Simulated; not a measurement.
# K on W(100): change of the work function

Wanted: Δφ(θ) for K/W(100), starting from the hollow site.

Main program and level: unnamed code; plane-wave DFT, PBE, built-in PAW.

Report form: the programs' logs are mostly left out.

## Step 1: Set-up

The cell holds 5 atoms: 5 W. Cell: a = 3.160 Å, b = 3.160 Å, c = 24.320 Å, α = 90.0°, β = 90.0°, γ = 90.0°. Vacuum lies along c.

Coordinates:

```cif
data_structure
_symmetry_space_group_name_H-M 'P 1'
_symmetry_Int_Tables_number 1
_cell_length_a 3.1600
_cell_length_b 3.1600
_cell_length_c 24.3200
_cell_angle_alpha 90.000
_cell_angle_beta 90.000
_cell_angle_gamma 90.000
_cell_volume 242.85
loop_
_atom_site_label
_atom_site_type_symbol
_atom_site_fract_x
_atom_site_fract_y
_atom_site_fract_z
_atom_site_occupancy
W1 W 0.00000 0.00000 0.37007 1
W2 W 0.50000 0.50000 0.43503 1
W3 W 0.00000 0.00000 0.50000 1
W4 W 0.50000 0.50000 0.56497 1
W5 W 0.00000 0.00000 0.62993 1
```

## Step 2: The clean slab

The bare slab comes first, as the zero from which every change is counted. The two lowest layers are held at bulk places and the upper ones relax. The dipole correction removes the false field that a one-sided slab makes across the periodic vacuum, so each face gets a flat vacuum level of its own.

The input, input.yaml:

```yaml
crystal:
  lattice:
    - [3.16, 0.0, 0.0]
    - [0.0, 3.16, 0.0]
    - [0.0, 0.0, 24.32]
  atoms:
    - { symbol: W, position: [0.0, 0.0, 0.3700657895] }
    - { symbol: W, position: [0.5, 0.5, 0.4350328947] }
    - { symbol: W, position: [0.0, 0.0, 0.5] }
    - { symbol: W, position: [0.5, 0.5, 0.5649671053] }
    - { symbol: W, position: [0.0, 0.0, 0.6299342105] }
kpoints:
  mp_grid: { grid: [12, 12, 1] }
hamiltonian:
  xc: pbe
scf:
  occupations: { method: fermi_dirac, width: 0.1 }
  convergence: { dr2_threshold: 1.0e-08 }
efield:
  axis: 3
  dipole_correction: true
  ramp_position: 0.97
  ramp_width: 0.06
relax:
  f_tol: 0.02
  max_steps: 60
  constraints: [{ sites: [0, 1] }]
output:
  write_potential: true
  write_density: true
  volumetric_format: npy
```

Run with:

```bash
> dft run input.yaml --threads 4 --pin off --max-ram 16384MiB --backend cpu --events-out ev --progress --plain --runs-dir out
```

The job ended after 32 s (4 threads of Arm Neoverse V1, shared host; peak memory 0.63 GiB).

Step by step:

| step | energy less that of the first step (eV) | largest force component (eV/Å) |
| --- | --- | --- |
| 1 | 0.0000 | 1.5923 |
| 2 | 0.2389 | 2.9711 |
| 3 | -0.1112 | 0.2016 |
| 4 | -0.1130 | 0.0101 |

Relaxation step 2 was tried and not accepted.

Forces are held to the 8 operations that the run works with; a distortion that breaks them can't arise in this run.

The atoms that moved most (Å):

| atom | dx | dy | dz | length |
| --- | --- | --- | --- | --- |
| W5 | 0.000 | 0.000 | -0.086 | 0.086 |
| W4 | 0.000 | 0.000 | 0.064 | 0.064 |

The relaxed structure:

```xyz
5
Lattice="3.1600 0.0000 0.0000 0.0000 3.1600 0.0000 0.0000 0.0000 24.3200" Properties=species:S:1:pos:R:3
W     0.0000    0.0000    9.0000
W     1.5800    1.5800   10.5800
W     0.0000    0.0000   12.1592
W     1.5800    1.5800   13.8038
W     0.0000    0.0000   15.2342
```

Numbers from this step:

```yaml
energy_at_zero_smearing: -51918.9390 eV
work_function_upper_face: 4.140 eV
work_function_lower_face: 4.251 eV
dipole_along_the_normal: 0.006111 e·Å
step_between_the_vacuum_levels: -0.1107 eV
```

Running mean over 1.58 Å of the planar mean; the ramp of the sawtooth is left out. Electron's electrostatic potential energy less the Fermi level against z:

| z (Å) | electron's electrostatic potential energy less the Fermi level (eV) |
| --- | --- |
| 3.0 | 4.25 |
| 3.5 | 4.25 |
| 4.0 | 4.25 |
| 4.5 | 4.25 |
| 5.0 | 4.24 |
| 5.5 | 4.22 |
| 6.0 | 4.16 |
| 6.5 | 3.97 |
| 7.0 | 3.41 |
| 7.5 | 1.68 |
| 8.0 | -2.58 |
| 8.5 | -8.00 |
| 9.0 | -11.3 |
| 9.5 | -12.2 |
| 10.0 | -12.4 |
| 10.5 | -12.5 |
| 11.0 | -12.6 |
| 11.5 | -12.7 |
| 12.0 | -12.6 |
| 12.5 | -12.2 |
| 13.0 | -12.0 |
| 13.5 | -12.4 |
| 14.0 | -13.4 |
| 14.5 | -13.9 |
| 15.0 | -13.0 |
| 15.5 | -10.2 |
| 16.0 | -5.21 |
| 16.5 | -0.0115 |
| 17.0 | 2.77 |
| 17.5 | 3.68 |
| 18.0 | 3.99 |
| 18.5 | 4.09 |
| 19.0 | 4.12 |
| 19.5 | 4.13 |
| 20.0 | 4.14 |
| 20.5 | 4.14 |
| 21.0 | 4.14 |

The relaxation took 4 steps and lowered the energy by 0.11 eV; the largest force on the free atoms ends at 0.010 eV/Å.

The work function of the upper face is 4.14 eV.

## Step 3: Adsorbate added, k-mesh 4×4×1, coverage 0.111 ML

System of this step: KW45 (K/W(100)). The cell holds 46 atoms: 45 W and 1 K. Its edges and angles: a = 9.480 Å, b = 9.480 Å, c = 27.258 Å, α = 90.0°, β = 90.0°, γ = 90.0°. Vacuum lies along c.

The clean slab as it ended is repeated in the plane and the adsorbate is set on one face; the cell's size fixes the coverage, and the k-mesh shrinks with it to keep the sampling density about even. Adsorbate and upper layers relax, since the dipole depends on the height.

The input, input.yaml:

```yaml
crystal:
  lattice:
    - [9.48, 0.0, 0.0]
    - [0.0, 9.48, 0.0]
    - [0.0, 0.0, 27.2576216489]
  atoms:
    - { symbol: W, position: [0.0, 0.0, 0.3301828793] }
    - { symbol: W, position: [0.1666666667, 0.1666666667, 0.3881483181] }
    - { symbol: W, position: [0.0, 0.0, 0.4460832542] }
    - { symbol: W, position: [0.1666666667, 0.1666666667, 0.5064193093] }
    - { symbol: W, position: [0.0, 0.0, 0.558897123] }
    - { symbol: W, position: [0.0, 0.3333333333, 0.3301828793] }
    - { symbol: W, position: [0.1666666667, 0.5, 0.3881483181] }
    - { symbol: W, position: [0.0, 0.3333333333, 0.4460832542] }
[... 34 atom lines left out ...]
    - { symbol: W, position: [0.6666666667, 0.6666666667, 0.4460832542] }
    - { symbol: W, position: [0.8333333333, 0.8333333333, 0.5064193093] }
    - { symbol: W, position: [0.6666666667, 0.6666666667, 0.558897123] }
    - { symbol: K, position: [0.1666666667, 0.1666666667, 0.6698171207] }
kpoints:
  mp_grid: { grid: [4, 4, 1] }
hamiltonian:
  xc: pbe
scf:
  occupations: { method: fermi_dirac, width: 0.1 }
  convergence: { dr2_threshold: 1.0e-08 }
efield:
  axis: 3
  dipole_correction: true
  ramp_position: 0.97
  ramp_width: 0.06
relax:
  f_tol: 0.02
  max_steps: 60
  constraints:
    - { sites: [0, 1, 5, 6, 10, 11, 15, 16, 20, 21, 25, 26, 30, 31, 35, 36, 40, 41] }
output:
  write_potential: true
  write_density: true
  volumetric_format: npy
```

Wall time 60 min (4 threads); peak memory 9.4 GiB.

Step by step:

| step | energy less that of the first step (eV) | largest force component (eV/Å) |
| --- | --- | --- |
| 1 | 0.0000 | 0.0818 |
| 2 | 0.0022 | 0.1288 |
| 3 | -0.0026 | 0.0552 |
| 4 | -0.0042 | 0.0320 |
| 5 | -0.0047 | 0.0388 |
| 6 | -0.0056 | 0.0535 |
| 7 | -0.0086 | 0.0863 |
| 8 | -0.0308 | 0.1904 |
| 9 | -0.1431 | 0.3457 |
| 10 | -0.3559 | 0.8165 |
| 11 | -0.4902 | 0.2056 |
| 12 | -0.4965 | 0.4994 |
| 13 | -0.5282 | 0.0908 |
| 14 | -0.5327 | 0.0185 |

Relaxation step 2 was tried and not accepted.

The run keeps the 8 symmetry operations that it works with, so distortions that break them were not tested.

The atoms that moved most (Å):

| atom | dx | dy | dz | length |
| --- | --- | --- | --- | --- |
| W30 | -0.237 | 0.000 | 0.079 | 0.250 |
| W40 | 0.000 | -0.237 | 0.079 | 0.250 |
| W15 | 0.237 | 0.000 | 0.079 | 0.250 |
| W35 | 0.000 | 0.237 | 0.079 | 0.250 |
| W25 | 0.172 | 0.172 | 0.025 | 0.244 |
| W10 | -0.172 | 0.172 | 0.025 | 0.244 |
| W20 | 0.172 | -0.172 | 0.025 | 0.244 |
| W5 | -0.172 | -0.172 | 0.025 | 0.244 |

Numbers from this step:

* energy at zero smearing: -468809.8758 eV
* work function, upper face: 2.828 eV
* work function, lower face: 4.235 eV
* dipole along the normal: 0.6987 e·Å
* step between the vacuum levels: -1.407 eV

Running mean over 1.58 Å of the planar mean; the ramp of the sawtooth is left out. Electron's electrostatic potential energy less the Fermi level against z:

z (Å), electron's electrostatic potential energy less the Fermi level (eV) and a bar from the least value:
```
      3.5        4.2 ##############################
      4.0        4.2 ##############################
      4.5        4.2 ##############################
      5.0        4.2 ##############################
      5.5        4.2 ##############################
      6.0        4.1 ##############################
      6.5        4.0 ##############################
      7.0        3.4 #############################
      7.5        1.7 ##########################
      8.0       -2.6 ##################
      8.5       -8.0 #########
      9.0      -11.3 ####
      9.5      -12.1 ##
     10.0      -12.3 ##
     10.5      -12.5 #
     11.0      -12.6 #
     11.5      -12.6 #
     12.0      -12.6 #
     12.5      -12.3 ##
     13.0      -12.2 ##
     13.5      -12.4 ##
     14.0      -13.0 #
     14.5      -13.4 
     15.0      -12.7 #
     15.5      -10.4 #####
     16.0       -5.7 #############
     16.5       -0.5 ######################
     17.0        2.1 ##########################
     17.5        2.4 ###########################
     18.0        2.3 ###########################
     18.5        2.3 ###########################
     19.0        2.5 ###########################
     19.5        2.8 ###########################
     20.0        2.8 ############################
     20.5        2.8 ############################
     21.0        2.8 ############################
     21.5        2.8 ############################
     22.0        2.8 ############################
     22.5        2.8 ############################
     23.0        2.8 ############################
     23.5        2.8 ############################
     24.0        2.8 ############################
```

The relaxation took 14 steps and lowered the energy by 0.53 eV; the largest force on the free atoms ends at 0.019 eV/Å.

The covered face has 2.83 eV, -1.31 eV against the clean one; the bare back face has moved by -0.02 eV, a measure of how thin the slab is.

## Step 4: The covered slab, k-mesh 6×6×1, coverage 0.25 ML

System of this step: KW20 (K/W(100)). The cell holds 21 atoms: 20 W and 1 K. Cell: a = 6.320 Å, b = 6.320 Å, c = 27.258 Å, α = 90.0°, β = 90.0°, γ = 90.0°. Vacuum lies along c.

Another coverage, to see how the dipoles act on each other as their distance changes.

The input, input.yaml:

```yaml
crystal:
  lattice:
    - [6.32, 0.0, 0.0]
    - [0.0, 6.32, 0.0]
    - [0.0, 0.0, 27.2576216489]
  atoms:
    - { symbol: W, position: [0.0, 0.0, 0.3301828793] }
    - { symbol: W, position: [0.25, 0.25, 0.3881483181] }
    - { symbol: W, position: [0.0, 0.0, 0.4460832542] }
    - { symbol: W, position: [0.25, 0.25, 0.5064193093] }
    - { symbol: W, position: [0.0, 0.0, 0.558897123] }
    - { symbol: W, position: [0.0, 0.5, 0.3301828793] }
    - { symbol: W, position: [0.25, 0.75, 0.3881483181] }
    - { symbol: W, position: [0.0, 0.5, 0.4460832542] }
    - { symbol: W, position: [0.25, 0.75, 0.5064193093] }
    - { symbol: W, position: [0.0, 0.5, 0.558897123] }
    - { symbol: W, position: [0.5, 0.0, 0.3301828793] }
    - { symbol: W, position: [0.75, 0.25, 0.3881483181] }
    - { symbol: W, position: [0.5, 0.0, 0.4460832542] }
    - { symbol: W, position: [0.75, 0.25, 0.5064193093] }
    - { symbol: W, position: [0.5, 0.0, 0.558897123] }
    - { symbol: W, position: [0.5, 0.5, 0.3301828793] }
    - { symbol: W, position: [0.75, 0.75, 0.3881483181] }
    - { symbol: W, position: [0.5, 0.5, 0.4460832542] }
    - { symbol: W, position: [0.75, 0.75, 0.5064193093] }
    - { symbol: W, position: [0.5, 0.5, 0.558897123] }
    - { symbol: K, position: [0.25, 0.25, 0.6698171207] }
kpoints:
  mp_grid: { grid: [6, 6, 1] }
hamiltonian:
  xc: pbe
scf:
  occupations: { method: fermi_dirac, width: 0.1 }
  convergence: { dr2_threshold: 1.0e-08 }
efield:
  axis: 3
  dipole_correction: true
  ramp_position: 0.97
  ramp_width: 0.06
relax:
  f_tol: 0.02
  max_steps: 60
  constraints: [{ sites: [0, 1, 5, 6, 10, 11, 15, 16] }]
output:
  dos: { projected: true, e_range: [-8, 4] }
  write_potential: true
  write_density: true
  volumetric_format: npy
  elf: true
```

It took 10 min on 4 threads; peak memory 4.5 GiB.

Relaxation path:

| step | energy less that of the first step (eV) | largest force component (eV/Å) |
| --- | --- | --- |
| 1 | 0.0000 | 0.1714 |
| 2 | -0.0176 | 0.2652 |
| 3 | -0.0479 | 0.4080 |
| 4 | -0.0882 | 0.5291 |
| 5 | -0.1322 | 0.5739 |
| 6 | -0.0321 | 0.6910 |
| 7 | -0.1520 | 0.0431 |
| 8 | -0.1522 | 0.0576 |
| 9 | -0.1534 | 0.0046 |

Relaxation step 6 was tried and not accepted.

The run keeps the 8 symmetry operations that it works with, so distortions that break them were not tested.

The atoms that moved most (Å):

| atom | dx | dy | dz | length |
| --- | --- | --- | --- | --- |
| K21 | 0.000 | 0.000 | -0.246 | 0.246 |
| W20 | 0.147 | 0.147 | 0.036 | 0.211 |
| W15 | 0.147 | -0.147 | 0.036 | 0.211 |
| W10 | -0.147 | 0.147 | 0.036 | 0.211 |
| W5 | -0.147 | -0.147 | 0.036 | 0.211 |
| W19 | 0.000 | 0.000 | -0.124 | 0.124 |
| W4 | 0.000 | 0.000 | 0.106 | 0.106 |
| W3 | 0.020 | 0.020 | 0.012 | 0.031 |

The relaxed structure:

```cif
data_structure
_symmetry_space_group_name_H-M 'P 1'
_symmetry_Int_Tables_number 1
_cell_length_a 6.3200
_cell_length_b 6.3200
_cell_length_c 27.2576
_cell_angle_alpha 90.000
_cell_angle_beta 90.000
_cell_angle_gamma 90.000
_cell_volume 1088.73
loop_
_atom_site_label
_atom_site_type_symbol
_atom_site_fract_x
_atom_site_fract_y
_atom_site_fract_z
_atom_site_occupancy
W1 W 0.00000 0.00000 0.33018 1
W2 W 0.25000 0.25000 0.38815 1
W3 W 0.00318 0.00318 0.44652 1
W4 W 0.25000 0.25000 0.51032 1
W5 W 0.97669 0.97669 0.56020 1
W6 W 0.00000 0.50000 0.33018 1
W7 W 0.25000 0.75000 0.38815 1
W8 W 0.00318 0.49682 0.44652 1
W9 W 0.25000 0.75000 0.50584 1
W10 W 0.97669 0.52331 0.56020 1
W11 W 0.50000 0.00000 0.33018 1
W12 W 0.75000 0.25000 0.38815 1
W13 W 0.49682 0.00318 0.44652 1
W14 W 0.75000 0.25000 0.50584 1
W15 W 0.52331 0.97669 0.56020 1
W16 W 0.50000 0.50000 0.33018 1
W17 W 0.75000 0.75000 0.38815 1
W18 W 0.49682 0.49682 0.44652 1
W19 W 0.75000 0.75000 0.50185 1
W20 W 0.52331 0.52331 0.56020 1
K21 K 0.25000 0.25000 0.66081 1
```

This step gave:

```yaml
energy_at_zero_smearing: -209214.5419 eV
work_function_upper_face: 1.845 eV
work_function_lower_face: 4.229 eV
dipole_along_the_normal: 0.5262 e·Å
step_between_the_vacuum_levels: -2.384 eV
```

The density of states has structure finer than the step of the table below, so its rows give means over 0.5 eV, whole bins alone (the curve runs from -8 to 1.98 eV). Peaks (eV: height): -3.97: 56.6, -3.91: 39.4, -3.10: 37.5, -3.01: 40.0, -2.92: 42.1, -2.50: 37.9, -2.41: 45.4.

Table of density of states by energy, zero at the Fermi level; means over each step:

| energy (eV) | density of states (states/eV a cell) |
| --- | --- |
| -7.5 | 1.32 |
| -7.0 | 2.37 |
| -6.5 | 3.39 |
| -6.0 | 6.32 |
| -5.5 | 9.27 |
| -5.0 | 14.4 |
| -4.5 | 14.1 |
| -4.0 | 26.4 |
| -3.5 | 13.7 |
| -3.0 | 27.1 |
| -2.5 | 25.4 |
| -2.0 | 23.5 |
| -1.5 | 22.2 |
| -1.0 | 18.0 |
| -0.5 | 21.1 |
| 0.0 | 21.6 |
| 0.5 | 16.6 |
| 1.0 | 22.9 |
| 1.5 | 26.8 |

Projected DOS per atom over height of the atomic layer and energy from the Fermi level. Layers: W4 W4 W4 W4 W4 K from below.

Ten even steps from '_' (0.00 states/eV) to '@' (2.14 states/eV), each cell a mean:
```
##++++++++..
%%==++==**==
++::--::++::
**..::..++__
@@::::::**__
%%--..--##..
==::::::**::
++--==--++__
++==++==**__
##++**++**__
++##**##==__
::==--++--__
::==--==::__
++**++**++__
..--==----__
..--++--..__
__::--::..__
__..::..____
____________
____________
____________
____________
```
Columns: height of the atomic layer (Å) from 9 to 18.0 (not evenly spaced); rows upwards: energy from the Fermi level (eV) from -7.96 to 1.95.

ELF in the ca plane at fractional y = 0.250, with atoms of W and K within 0.2 Å of it. It is the smooth field of the valence electrons, not physical close to the nuclei.

Ten even steps from '0' (0.00) to '9' (0.85), each cell a mean:
```
45553224555553224544334310000000000000000000
45532333455533332344333432100000000000000000
45336775345336775234433343221000000000000000
44237347224247357224443344322100000000000000
44237347224247357224433344322100000000000000
45336775345336775234433343221000000000000000
45532333455533332344333332100000000000000000
45553224555553224544334310000000000000000000
44554345554554334554443100000000000000000000
45542123555542112455542014663100000000000000
45434554345434554345530169998410000000000000
44237566234337667324420499999620000000000000
44247137224237327313420599799720000000000000
44337666234337667324420499999620000000000000
45434554345434554345531169997410000000000000
45542123555543112455542014653100000000000000
44554345554554334554443100000000000000000000
```
Columns run along c (16.0 Å, from fractional 0.32 to 0.90 of the cell), rows up along a (6.3 Å). Atoms in or near the plane, at fractional coordinates: W at (0.39, 0.25), W at (0.51, 0.25), W at (0.39, 0.75), W at (0.51, 0.75), K at (0.66, 0.25).

Electrostatic potential energy in the ca plane at fractional y = 0.250, with atoms of W and K within 0.2 Å of it. With pseudopotentials it is smooth inside the atoms' cores, unlike the true potential.

Ten even steps from '0' (-57 eV) to '9' (9 eV), each cell a mean:
```
99999889999999889999999999999999999999999999
99987567899987668999999999999999999999999999
99973114799863115899999999999999999999999999
99851002689840002799999999999999999999999999
99851002689840002799999999999999999999999999
99973114799863125899999999999999999999999999
99987667899987668999999999999999999999999999
99999889999999899999999999999999999999999999
99999999999999999999999999999999999999999999
99998788999998878999999998889999999999999999
99985336899986335899999986568999999999999999
99861002799962002689999863236899999999999999
99850001689861000589999852125899999999999999
99862003799962002689999863236899999999999999
99985346899986435899999986568999999999999999
99998788999998888999999998889999999999999999
99999999999999999999999999999999999999999999
```
Columns run along c (16.0 Å, from fractional 0.32 to 0.90 of the cell; values clipped at the 3rd and 97th percentile), rows up along a (6.3 Å). Atoms in or near the plane, at fractional coordinates: W at (0.39, 0.25), W at (0.51, 0.25), W at (0.39, 0.75), W at (0.51, 0.75), K at (0.66, 0.25).

(Continued in part 2 of 2.)

[Logs are printed without paths, hosts, clocks, repeated set-up lines and the standing remarks that a program may print on its own settings, such as how far it seeks lower states.]

[Hosts, paths, dates, database ids (printed as entryN), source tags and the programs' standing remarks are cut or masked in the printed files.]

[Maps of the electrostatic potential energy from the program leave out the sawtooth potential of an applied field or a dipole correction, so their vacuum need not be flat; planar profiles and work functions include it.]

[The density of states shown here was stored with 400 of the rows of the run's finer table, so its peaks can read low, often by over a quarter, or be missed, and its means over a window can be off by a tenth or more.]
